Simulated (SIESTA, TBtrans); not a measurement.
# Transport through 7 atomic layers of Ge(001) between NiSi2(001) leads (relaxed at zero bias, lead layers held), part 2 of 3

A study of how the conductance of 7 atomic layers of Ge(001) between NiSi2(001) leads (relaxed at zero bias, lead layers held) changes with the level of theory. The current runs along the third cell vector; the first and last atoms are layers of the leads.

SIESTA 5.4.2 and TBtrans 5.4.2; PBE, numerical atomic orbitals (DZP), PseudoDojo norm-conserving files converted to PSML; other levels are named step by step (the session's first sound run).

So far. Step 2 (Relaxation with the leads held): The path lists 10 of the run's 12 geometries, picked evenly, with step numbers rebuilt afterwards that can be off by one. From the first geometry to the last the energy changes by -0.834 eV. Step 3 (Bulk run of the lead): SIESTA lists orbital radii in bohr. The longest on the lead's atoms, 6.84 bohr, is 3.62 Å, so two such orbitals overlap up to 7.24 Å; the nearest atoms of layers two apart are 12.39 Å apart.

## 4. The junction at zero bias, case PBE, DZP, periodic

This step: PBE, numerical atomic orbitals (DZP), PseudoDojo norm-conserving files converted to PSML; periodic run of the junction (SIESTA 5.4.2).

System of this step: 7 atomic layers of Ge(001) between NiSi2(001) leads as built, then relaxed. The cell holds 45 atoms: 12 Ni, 26 Si and 7 Ge. Its edges and angles: a = 3.847 Å, b = 3.847 Å, c = 44.632 Å, α = 90.0°, β = 90.0°, γ = 90.0°. Regions: left electrode layer, 12 atoms (4 Ni and 8 Si); scattering region, 21 atoms (4 Ni, 10 Si and 7 Ge); right electrode layer, 12 atoms (4 Ni and 8 Si). The structure's axis is c.

The junction runs as a periodic cell, and its Hamiltonian is saved for the transmission.

Contents of DEV.fdf:

```
SystemLabel DEV
NumberOfAtoms 45
NumberOfSpecies 3
%block ChemicalSpeciesLabel
  1 28 Ni
  2 14 Si
  3 32 Ge
%endblock ChemicalSpeciesLabel
LatticeConstant 1.0 Ang
%block LatticeVectors
  3.846661 0.000000 0.000000
  0.000000 3.846661 0.000000
  0.000000 0.000000 44.632000
%endblock LatticeVectors
AtomicCoordinatesFormat Ang
%block AtomicCoordinatesAndAtomicSpecies
  0.000000 0.000000 0.680000 1
  1.923330 0.000000 2.040000 2
  0.000000 1.923330 2.040000 2
  1.923330 1.923330 3.400000 1
  1.923330 0.000000 4.760000 2
  0.000000 1.923330 4.760000 2
  0.000000 0.000000 6.120000 1
  1.923330 0.000000 7.480000 2
  0.000000 1.923330 7.480000 2
  1.923330 1.923330 8.840000 1
  1.923330 0.000000 10.200000 2
  0.000000 1.923330 10.200000 2
  -0.000000 -0.000000 11.508282 1
  1.923330 -0.000000 12.821080 2
  -0.000000 1.923330 12.823559 2
  1.923330 1.923332 14.145612 1
  1.923333 0.000002 15.383001 2
  0.000000 1.923330 15.540298 2
  0.000000 -0.000001 17.146588 3
  1.923331 0.000000 18.749752 3
  1.923331 1.923331 20.200103 3
  0.000000 1.923331 21.634563 3
  -0.000001 -0.000002 23.071324 3
  1.923329 0.000000 24.522372 3
  1.923330 1.923331 26.130364 3
  1.923336 0.000000 27.901882 2
  -0.000001 1.923337 27.738771 2
  0.000007 0.000019 29.141308 1
  1.923334 -0.000000 30.484420 2
  -0.000000 1.923338 30.483512 2
  1.923330 1.923331 31.811504 1
  1.923331 0.000000 33.131785 2
  -0.000000 1.923331 33.129698 2
  0.000000 0.000000 34.432000 1
  1.923330 0.000000 35.792000 2
  0.000000 1.923330 35.792000 2
  1.923330 1.923330 37.152000 1
  1.923330 0.000000 38.512000 2
  0.000000 1.923330 38.512000 2
  0.000000 0.000000 39.872000 1
  1.923330 0.000000 41.232000 2
  0.000000 1.923330 41.232000 2
  1.923330 1.923330 42.592000 1
  1.923330 0.000000 43.952000 2
  0.000000 1.923330 43.952000 2
%endblock AtomicCoordinatesAndAtomicSpecies
XC.Functional GGA
XC.Authors PBE
PAO.BasisSize DZP
PAO.EnergyShift 0.01 Ry
PAO.SplitNorm 0.15
Mesh.Cutoff 300 Ry
ElectronicTemperature 300 K
Spin non-polarized
MaxSCFIterations 200
SCF.MustConverge true
SCF.DM.Tolerance 0.0001
SCF.H.Tolerance 0.001 eV
SCF.Mixer.Method Pulay
SCF.Mixer.Weight 0.05
SCF.Mixer.History 10
WriteMullikenPop 1
%block kgrid.MonkhorstPack
  8 0 0 0.0
  0 8 0 0.0
  0 0 2 0.0
%endblock kgrid.MonkhorstPack
%block TS.Elecs
  Left
  Right
%endblock TS.Elecs
%block TS.Elec.Left
  HS ELEC.TSHS
  DM-init bulk
  chemical-potential Left
  semi-inf-direction -A3
  electrode-position 1
  bulk true
  Eta 0.0001 eV
  Out-of-core true
  tbt.Out-of-core false
%endblock TS.Elec.Left
%block TS.Elec.Right
  HS ELEC.TSHS
  DM-init bulk
  chemical-potential Right
  semi-inf-direction +A3
  electrode-position end -1
  bulk true
  Eta 0.0001 eV
  Out-of-core true
  tbt.Out-of-core false
%endblock TS.Elec.Right
%block TS.ChemPots
  Left
  Right
%endblock TS.ChemPots
%block TS.ChemPot.Left
  mu V/2
  contour.eq
    begin
      C-Left
      T-Left
    end
%endblock TS.ChemPot.Left
%block TS.Contour.C-Left
  part circle
  from -130.0 eV + V/2 to -10 kT + V/2
  points 40
  method g-legendre
%endblock TS.Contour.C-Left
%block TS.Contour.T-Left
  part tail
  from prev to inf
  points 10
  method g-fermi
%endblock TS.Contour.T-Left
%block TS.ChemPot.Right
  mu -V/2
  contour.eq
    begin
      C-Right
      T-Right
    end
%endblock TS.ChemPot.Right
%block TS.Contour.C-Right
  part circle
  from -130.0 eV - V/2 to -10 kT - V/2
  points 40
  method g-legendre
%endblock TS.Contour.C-Right
%block TS.Contour.T-Right
  part tail
  from prev to inf
  points 10
  method g-fermi
%endblock TS.Contour.T-Right
TS.Elecs.Neglect.Principal true
TS.Contours.Eq.Pole 2.5 eV
%block TS.Contours.nEq
  neq
%endblock TS.Contours.nEq
%block TS.Contour.nEq.neq
  part line
  from -|V|/2 - 5 kT to |V|/2 + 5 kT
  delta 0.02 eV
  method mid-rule
%endblock TS.Contour.nEq.neq
Diag.ParallelOverK true
SaveElectrostaticPotential true
DM.UseSaveDM true
SolutionMethod diagon
TS.HS.Save true
```

Launch:

```
> OMP_NUM_THREADS=1 mpirun -n 8 siesta DEV.fdf > periodic.scf0.out
```

The log of the run:

```text
[set-up: chosen lines alone; mixer, timer, moment and ruler lines and repeats of a warning are left out throughout]
                           *  WELCOME TO SIESTA  *
reinit: Reading from file DEV.fdf
reinit: System Label: DEV
Semicore shell(s) with  8 electrons included in the valence for Ni
Semicore shell(s) with 10 electrons included in the valence for Ge
# WARNING: This information might be incomplete!
siesta: System type = bulk
initatomlists: Number of atoms, orbitals, and projectors:     45   692   810
redata: Spin configuration                          = none
redata: Mesh Cutoff                                 =   300.0000 Ry
redata: Max. number of SCF Iter                     =      200
Total number of electrons:   418.000000
siesta: k-grid: Number of k-points = 77
Attempting to read DM from file... Failed...
InitMesh: MESH = 48 x 48 x 480 = 1105920
InitMesh: Mesh cutoff (required, used) =   300.000   319.663 Ry
[...]
iscf     Eharris(eV)        E_KS(eV)     FreeEng(eV)     dDmax    Ef(eV) dHmax(eV)
   scf:    1   -73189.578792   -74301.556973   -74301.576468  1.605320 -2.467170 87.953105
   scf:    2   -56544.930556   -68997.110442   -68997.150867  0.570248 -3.435456571.952870
   scf:    3   -73758.386642   -74637.769871   -74637.791087  0.661590 -3.037098 71.783613
   scf:    4   -74770.117970   -74716.315160   -74716.338815  0.101469 -3.064412 35.428878
   scf:    5   -74612.563712   -74727.862361   -74727.895163  0.218742 -3.453647 55.926319
   scf:    6   -74729.561976   -74735.142372   -74735.180195  0.053354 -3.473297 47.442081
   scf:    7   -74784.643431   -74763.861442   -74763.895694  0.050786 -3.532351 28.643580
   scf:    8   -74783.575333   -74778.650418   -74778.679085  0.040759 -3.603697  7.263582
   scf:    9   -74771.539322   -74777.467097   -74777.496501  0.019749 -3.630119 10.914705
   scf:   10   -74780.091396   -74779.070493   -74779.098988  0.009910 -3.628941  4.885180
   scf:   11   -74779.770072   -74779.655523   -74779.685213  0.021659 -3.631926  1.353535
   scf:   12   -74775.455225   -74778.388319   -74778.418069  0.036188 -3.642468  9.998394
   scf:   13   -74780.381663   -74779.784149   -74779.814392  0.009163 -3.653555  2.975947
   scf:   14   -74779.902887   -74779.919415   -74779.950612  0.010218 -3.660048  0.510869
   scf:   15   -74779.933238   -74779.932810   -74779.964316  0.008543 -3.663250  0.461198
   scf:   16   -74779.938993   -74779.937912   -74779.969611  0.003442 -3.665210  0.130817
   scf:   17   -74779.940004   -74779.939205   -74779.970908  0.002076 -3.665266  0.119895
   scf:   18   -74779.940313   -74779.939873   -74779.971526  0.001374 -3.665538  0.051549
   scf:   19   -74779.940116   -74779.940024   -74779.971678  0.000683 -3.665620  0.030314
   scf:   20   -74779.940126   -74779.940086   -74779.971729  0.000306 -3.665458  0.029874
   scf:   21   -74779.940152   -74779.940127   -74779.971774  0.000347 -3.665275  0.018011
   scf:   22   -74779.940266   -74779.940201   -74779.971829  0.000354 -3.664755  0.012634
   scf:   23   -74779.940264   -74779.940234   -74779.971850  0.000180 -3.664424  0.012999
   scf:   24   -74779.940279   -74779.940257   -74779.971868  0.000205 -3.664055  0.009451
   scf:   25   -74779.940273   -74779.940266   -74779.971876  0.000200 -3.663718  0.003617
   scf:   26   -74779.940271   -74779.940269   -74779.971877  0.000055 -3.663624  0.003065
   scf:   27   -74779.940272   -74779.940271   -74779.971878  0.000046 -3.663550  0.002423
   scf:   28   -74779.940278   -74779.940274   -74779.971879  0.000075 -3.663453  0.001875
   scf:   29   -74779.940276   -74779.940275   -74779.971880  0.000039 -3.663407  0.001191
   scf:   30   -74779.940277   -74779.940276   -74779.971880  0.000058 -3.663354  0.000862
SCF Convergence by DM+H criterion
max |DM_out - DM_in|         :     0.0000581622
max |H_out - H_in|      (eV) :     0.0008620940
SCF cycle converged after 30 iterations
[...]
siesta: E_KS(eV) =           -74779.9403
[...]
Max    0.427655    constrained
[...]
siesta: Final energy (eV):
siesta:  Band Struct. =  -11729.276720
siesta:       Kinetic =   39726.794389
siesta:       Hartree =   30144.033453
siesta:         Edftu =       0.000000
siesta:       Eso     =       0.000000
siesta:    Ext. field =       0.000000
siesta:         Exch. =  -11561.210812
siesta:         Corr. =    -728.510336
siesta:     Bulk bias =       0.000000
siesta:   Exch.-corr. =  -12289.721148
siesta:  Ion-electron = -100519.707133
siesta:       Ion-ion =  -31841.339837
siesta:       Ekinion =       0.000000
siesta: D3 dispersion =       0.000000
siesta:         Total =  -74779.940276
siesta:         Fermi =      -3.663354
[...]
WARNING: BASIS_ENTHALPY and BASIS_HARRIS_ENTHALPY files are deprecated. They will be removed in future releases.
[...]
Job completed
Job completed
```

Wall time 6.5 min (8 MPI ranks of Arm Neoverse V2, shared host); peak memory 3.1 GiB.

This step gave:

| Quantity | Value |
| --- | --- |
| free energy | -74779.9719 eV |
| Fermi energy | -3.663 eV |
| orbitals | 692 |
| lead step | -0.02882 eV |

This run is periodic; the leads' self-energies come in only at the next step. Counted from each run's Fermi level, the end layer's on-site energies lie 0.029 eV from those of the bulk electrode, a small step on average.

## 5. T(E) at 0 V, case PBE, DZP, periodic

This step: PBE, numerical atomic orbitals (DZP), PseudoDojo norm-conserving files converted to PSML; Hamiltonian of the periodic cell between leads' self-energies (TBtrans 5.4.2).

T(E) comes from the Green function of the saved Hamiltonian with both leads attached, energy by energy.

Contents of TBT.fdf:

```
TS.Voltage 0 eV
TBT.HS DEV.TSHS
%block TBT.k
  14 0 0 0.0
  0 14 0 0.0
  0 0 1 0.0
%endblock TBT.k
%block TBT.Contour.line
  from -1.02 eV to 1.02 eV
  delta 0.04 eV
  method mid-rule
%endblock TBT.Contour.line
TBT.T.Bulk true
TBT.DOS.Gf true
TBT.T.Eig 0
TBT.Elecs.Eta 0.0001 eV
%include DEV.fdf
```

Launch:

```
> OMP_NUM_THREADS=1 mpirun -n 8 tbtrans TBT.fdf > periodic.tbt0.out
```

The log of the run:

```text
[set-up: chosen lines alone; mixer, timer, moment and ruler lines and repeats of a warning are left out throughout]
                           *  WELCOME TO TBtrans  *
reinit: Reading from file TBT.fdf
reinit: System Label: DEV
tbt: Number of transport k-points = 100
tbt: Electronic temperature (reference)             =  300.0000 K
tbt: No applied bias
tbt:           >> Electrodes <<
tbt: >> Left
tbt:   Chemical shift                               =    0.000000 eV
tbt:   Electronic temperature                       =  300.000000 K
tbt:   Electrode self-energy imaginary Eta          =  0.1000E-03 eV
tbt: >> Right
tbt:   Chemical shift                               =    0.000000 eV
tbt:   Electronic temperature                       =  300.000000 K
tbt:   Electrode self-energy imaginary Eta          =  0.1000E-03 eV
ts:              >> TBtrans contour <<
 Left principal cell is perfect!
 Right principal cell is perfect!
Region (21): [A]-device
  [ 13 -- 33 ]
  [ 1 -- 12 ]
  [ 13 -- 19 ]
  [ 34 -- 45 ]
  [ 26 -- 33 ]
Region (4): [TRI] device region
tbt: [memory] sum of electrode and sparse: 26.438 MB
tbt: Estimated file size of DEV.TBT.nc: 13.532 MB
[...]
Currents (ensure entire Fermi function window):
Left -> Right, V [V] / I [A]:  0.00000     V /  0.00000     A
Left -> Right, V [V] / P [W]:  0.00000     V /  0.00000     W
```

The job ended after 4.8 min (8 MPI ranks; peak memory 0.56 GiB).

This step gave:

| Item | Value |
| --- | --- |
| transmission at the Fermi level | 0.1772 |
| open channels of the lead | 0.9840 |
| conductance | 0.1821 G₀ |
| conductance per area | 9.54e13 S/m² |

One spin. Transmission against energy, zero at the Fermi level:

| energy (eV) | transmission |
| --- | --- |
| -1.000 | 0.359 |
| -0.920 | 0.333 |
| -0.880 | 0.328 |
| -0.800 | 0.315 |
| -0.720 | 0.300 |
| -0.640 | 0.261 |
| -0.600 | 0.231 |
| -0.520 | 0.202 |
| -0.440 | 0.190 |
| -0.360 | 0.145 |
| -0.320 | 0.136 |
| -0.240 | 0.170 |
| -0.160 | 0.253 |
| -0.120 | 0.207 |
| -0.040 | 0.191 |
| 0.000 | 0.177 |
| 0.040 | 0.180 |
| 0.120 | 0.179 |
| 0.160 | 0.186 |
| 0.240 | 0.194 |
| 0.320 | 0.206 |
| 0.360 | 0.204 |
| 0.400 | 0.219 |
| 0.440 | 0.202 |
| 0.520 | 0.209 |
| 0.600 | 0.241 |
| 0.640 | 0.264 |
| 0.720 | 0.330 |
| 0.800 | 0.292 |
| 0.880 | 0.282 |
| 0.920 | 0.280 |
| 1.000 | 0.298 |

At the mean Fermi level; k in fractions of b1, b2. Transmission by k, the first 40 of 100 rows:

| k1 | k2 | weight | t |
| --- | --- | --- | --- |
| -0.4286 | 0 | 0.0102 | 5.12e-8 |
| -0.3571 | 0 | 0.0102 | 2.95e-5 |
| -0.2857 | 0 | 0.0102 | 0.03702 |
| -0.2143 | 0 | 0.0102 | 0.3794 |
| -0.1429 | 0 | 0.0102 | 0.4041 |
| -0.07143 | 0 | 0.0102 | 0.8557 |
| 0 | 0 | 0.005102 | 1.194 |
| 0.5 | 0 | 0.005102 | 6.78e-10 |
| -0.4286 | 0.07143 | 0.0102 | 1.39e-10 |
| -0.3571 | 0.07143 | 0.0102 | 1.22e-9 |
| -0.2857 | 0.07143 | 0.0102 | 0.1324 |
| -0.2143 | 0.07143 | 0.0102 | 0.03923 |
| -0.1429 | 0.07143 | 0.0102 | 0.2012 |
| -0.07143 | 0.07143 | 0.0102 | 1.047 |
| 0 | 0.07143 | 0.0102 | 0.8784 |
| 0.07143 | 0.07143 | 0.0102 | 1.047 |
| 0.1429 | 0.07143 | 0.0102 | 0.2012 |
| 0.2143 | 0.07143 | 0.0102 | 0.03923 |
| 0.2857 | 0.07143 | 0.0102 | 0.1324 |
| 0.3571 | 0.07143 | 0.0102 | 1.22e-9 |
| 0.4286 | 0.07143 | 0.0102 | 1.39e-10 |
| 0.5 | 0.07143 | 0.0102 | 6.77e-11 |
| -0.4286 | 0.1429 | 0.0102 | 2.33e-10 |
| -0.3571 | 0.1429 | 0.0102 | 4.42e-10 |
| -0.2857 | 0.1429 | 0.0102 | 9.25e-9 |
| -0.2143 | 0.1429 | 0.0102 | 0.07224 |
| -0.1429 | 0.1429 | 0.0102 | 0.9174 |
| -0.07143 | 0.1429 | 0.0102 | 0.1924 |
| 0 | 0.1429 | 0.0102 | 0.3327 |
| 0.07143 | 0.1429 | 0.0102 | 0.1924 |
| 0.1429 | 0.1429 | 0.0102 | 0.9174 |
| 0.2143 | 0.1429 | 0.0102 | 0.07224 |
| 0.2857 | 0.1429 | 0.0102 | 9.25e-9 |
| 0.3571 | 0.1429 | 0.0102 | 4.42e-10 |
| 0.4286 | 0.1429 | 0.0102 | 2.33e-10 |
| 0.5 | 0.1429 | 0.0102 | 2.54e-10 |
| -0.4286 | 0.2143 | 0.0102 | 5.44e-10 |
| -0.3571 | 0.2143 | 0.0102 | 0.00464 |
| -0.2857 | 0.2143 | 0.0102 | 0.01427 |
| -0.2143 | 0.2143 | 0.0102 | 0.4132 |

Mulliken DOS an atom, one spin over height of the atomic layer and energy from the Fermi level.

Ten even steps from '0' (0.03 states/eV) to '9' (0.48 states/eV), each cell a mean:
```
3223220102333333
3233320002333333
3232320102223222
3232321112333332
5585441101223232
3122210001112122
3132220001234232
3253331112366342
2121110001112121
4132210001224241
3133210002459362
3132210001213131
3132210001223131
4498597546566232
4489598647554120
1011000000011010
8251000000011010
1011000000001010
1011000000001010
1011000000011010
2010000000001020
2010010001001020
```
Columns: height of the atomic layer (Å) from 11.5 to 33.1 (not evenly spaced); rows upwards: energy from the Fermi level (eV) from -1 to 1.

One spin. Table of open channels of the lead by energy, zero at the Fermi level:

energy (eV), open channels of the lead and a bar from the least value:
```
   -1.000       1.24 ##########
   -0.920       1.12 #######
   -0.880       1.18 #########
   -0.800       0.99 ####
   -0.720       0.87 #
   -0.640       0.95 ###
   -0.600       0.95 ###
   -0.520       0.93 ###
   -0.440       0.83 
   -0.360       0.83 
   -0.320       0.90 ##
   -0.240       0.84 
   -0.160       1.00 ####
   -0.120       0.92 ##
   -0.040       0.94 ###
    0.000       0.98 ####
    0.040       1.02 #####
    0.120       1.17 #########
    0.160       1.23 ##########
    0.240       1.21 ##########
    0.320       1.37 ##############
    0.360       1.43 ###############
    0.440       1.43 ###############
    0.520       1.51 #################
    0.600       1.53 ##################
    0.640       1.57 ###################
    0.720       1.56 ##################
    0.800       1.82 #########################
    0.880       1.86 ##########################
    0.920       2.02 ##############################
    1.000       1.90 ###########################
```

One spin; device region. Density of states, device against energy, zero at the Fermi level; read off at these points:

energy (eV), density of states, device (states/eV) and a bar:
```
   -1.000        1.7 #
   -0.920        1.7 #
   -0.880        1.6 
   -0.800        1.6 
   -0.720        1.4 
   -0.640        1.5 
   -0.600        1.4 
   -0.520        3.0 ###
   -0.440        1.6 
   -0.360        1.3 
   -0.320        1.3 
   -0.280       19.7 ##############################
   -0.240        2.8 ###
   -0.160        2.5 ##
   -0.120        2.5 ##
   -0.040        2.6 ##
    0.000        2.5 ##
    0.040        2.3 ##
    0.080        6.4 ########
    0.120        2.2 ##
    0.160        3.0 ###
    0.240        1.9 #
    0.320        3.5 ####
    0.360        6.1 ########
    0.440        2.3 ##
    0.520        2.5 ##
    0.600        5.9 #######
    0.640        3.1 ###
    0.720        3.8 ####
    0.800        3.0 ###
    0.880        3.1 ###
    0.920        3.8 ####
    1.000        3.4 ###
```

The conductance is 0.182 G0. By hand: With G0 = 2e²/h = 77.48 µS, G = 0.182 × 77.48 µS = 14.1 µS, a resistance of 70.9 kΩ a cell. Per area that is a resistance of 0.0105 Ω µm², or 8.56 fΩ m² once the contact resistance of the lead's 0.9904 channels (thermal mean) is taken off.

(Continued in part 3 of 3.)

[Logs are printed without paths, hosts, clocks, repeated set-up lines and the standing remarks that a program may print on its own settings, such as how far it seeks lower states.]

[Hosts, paths, dates, database ids (printed as entryN), source tags and the programs' standing remarks are cut or masked in the printed files.]

[The hand estimate by Mott's formula is printed only where it lies within 25 % of the full integral.]
